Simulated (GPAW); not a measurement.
Records of electronic-structure calculations.

**CN in line between two Al chains: relaxation, then transmission at several levels**

The cell holds 16 atoms: 14 Al, 1 C and 1 N. Its edges and angles: a = 9.000 Å, b = 9.000 Å, c = 35.867 Å, α = 90.0°, β = 90.0°, γ = 90.0°. Regions: left lead, 7 atoms (7 Al); channel, 2 atoms (1 C and 1 N); right lead, 7 atoms (7 Al). Vacuum lies along a and b. The structure is stacked along c, and the current runs across the ab planes.

```
method                                             : GPAW LCAO, PAW setups; Landauer transmission from Green's functions with principal layers (ASE), zero bias (and 2 further levels or steps)
program                                            : GPAW 26.7.0
settings of one run                                : DZP basis, PBE, grid spacing 0.18 Å, smearing width 0.1 eV, energies (-2, 2, 0.025) eV, broadening 0.0001 eV, 1×1×2 SCF mesh, 12 k-points along the leads, period 9.6 Å, temperature 300 K, bias (0.1, 0.2, 0.5, 1, 1.5, 2) V
cost                                               : 7 runs, 22 min in all on 1 thread of Arm Neoverse V1, shared host (the runs of this entry)
notes                                              : The leads kept an estimated spacing and the cell its length, so the junction may be under some tension or compression. The geometry comes from the orbital basis, which tends to overbind, and kept the symmetry of the start, so a structure of lower symmetry may lie lower. The run had no spin polarisation, so a magnetic state, which chains and small molecules with open shells often have, wasn’t tested. The currents use the zero-bias T(E) throughout, which holds only while the bias is small against the distance to the nearest feature.
conductance                                        : 1.95 G₀
transmission at the Fermi level, mean of the spins : 1.95
thermopower                                        : about 0 (under 1.5 μV/K)
open channels of the lead there                    : 2
```

In the dzp basis the junction conducts 1.95 G₀ at 300 K, with T = 1.95 a spin at the Fermi level; the sz basis reaches that conductance within 10 %. Relaxation moved atoms by up to 0.080 Å and took the conductance from 1.97 to 1.95 G₀, as a ratio about as much as the step from dzp to the minimal basis.

[Logs are printed without paths, hosts, clocks, repeated set-up lines and the standing remarks that a program may print on its own settings, such as how far it seeks lower states.]

[Hosts, paths, dates, database ids (printed as entryN), source tags and the programs' standing remarks are cut or masked in the printed files.]
